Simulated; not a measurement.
## Nb2NOF MXene under TaGe2N4, AC: dipole of the cell against applied field, fitted and tested on a withheld row

System: Nb2NOF MXene under TaGe2N4, AC, 1 F, 2 Nb, 5 N, 1 O, 2 Ge and 1 Ta in the cell. Cell as run: a = 3.083, b = 3.083, c = 33.309 Å, angles 90.0, 90.0, 120.0°, 12 atoms. From the study “Stack of Nb2NOF MXene under TaGe2N4, shifted by two thirds of the diagonal in a perpendicular field”.

Method: plane-wave DFT, r2SCAN-D4, built-in PAW; response to a field along the normal, atoms held. The program's warnings: stability check not made and xc potential rough in thin density. There is no gap over 0.03 eV, with or without the field. For an open d or f shell that can be the fault of a semilocal functional without a Hubbard term. Spin-orbit coupling is left out, which matters for the bands of elements this heavy. The outer anions sit over the metal atoms, one of several polytypes of such layers and not the lowest for every compound.

Results; the value marked ? is withheld:

```csv
applied field (V/Å),dipole of the cell (e·Å)
-0.05,-0.0697
0,-0.0337
0.05,0.0024
0.1,0.0384
0.2,0.1105
0.3,?
```

**Question.** What dipole of the cell should the row at applied field = 0.3 V/Å hold? Fit a suitable law to the other rows.

**Law.** In a weak field the induced dipole is proportional to the field, so the points should lie on a straight line whose intercept is the permanent dipole. In symbols, p = c0 + c1 F, with dipole of the cell in e·Å.

**Fit.** Least squares on 5 rows: the means are 0.06 for F and 0.00958 for the value; the sums about the means are Sxx = 0.037 and Sxy = 0.026671. So c1 = Sxy/Sxx = 0.720838 and c0 = 0.00958 − c1 × 0.06 = -0.03367.

```csv
applied field (V/Å),computed,fit,computed − fit
-0.05,-0.0697,-0.06971,0.00001
0,-0.0337,-0.03367,-0.00003
0.05,0.0024,0.00237,0.00003
0.1,0.0384,0.03841,-0.00001
0.2,0.1105,0.11050,0.00000
```

The slope, 0.721 e Å²/V, is the response of the cell; times 14.40 eV Å it is a polarisability volume α of 10.4 Å³. Over the cell's area of 8.23 Å², 4πα/A = 15.8 Å, which in a slab model is d (1 − 1/ε).

**Prediction.** At applied field = 0.3 V/Å the law predicts 0.18258 e·Å. The computed value is 0.1825 e·Å, 0.00008 below the prediction (under 0.1 % of it). The row lies beyond the fitted rows, so this is an extrapolation. The miss is 4 times the rms residual of the fit, 0.00002.

Wall times in the study that this comes from, which may hold more runs than are used here (r2SCAN-D4, spin-polarised, TaNb2Ge2N5OF, 12 atoms, k-mesh 18×18×1, cutoff 500 eV), all on 4 threads of Arm Neoverse V1, shared host:

| run | runs | wall time |
| --- | --- | --- |
| SCF, bands and DOS | 2 | 3.8 to 4.5 min each |
| SCF and bands | 4 | 3.4 to 4.1 min each |

[Logs are printed without paths, hosts, clocks, repeated set-up lines and the standing remarks that a program may print on its own settings, such as how far it seeks lower states.]

[Hosts, paths, dates, database ids (printed as entryN), source tags and the programs' standing remarks are cut or masked in the printed files.]

[Maps of the electrostatic potential energy from the program leave out the sawtooth potential of an applied field or a dipole correction, so their vacuum need not be flat; planar profiles and work functions include it.]
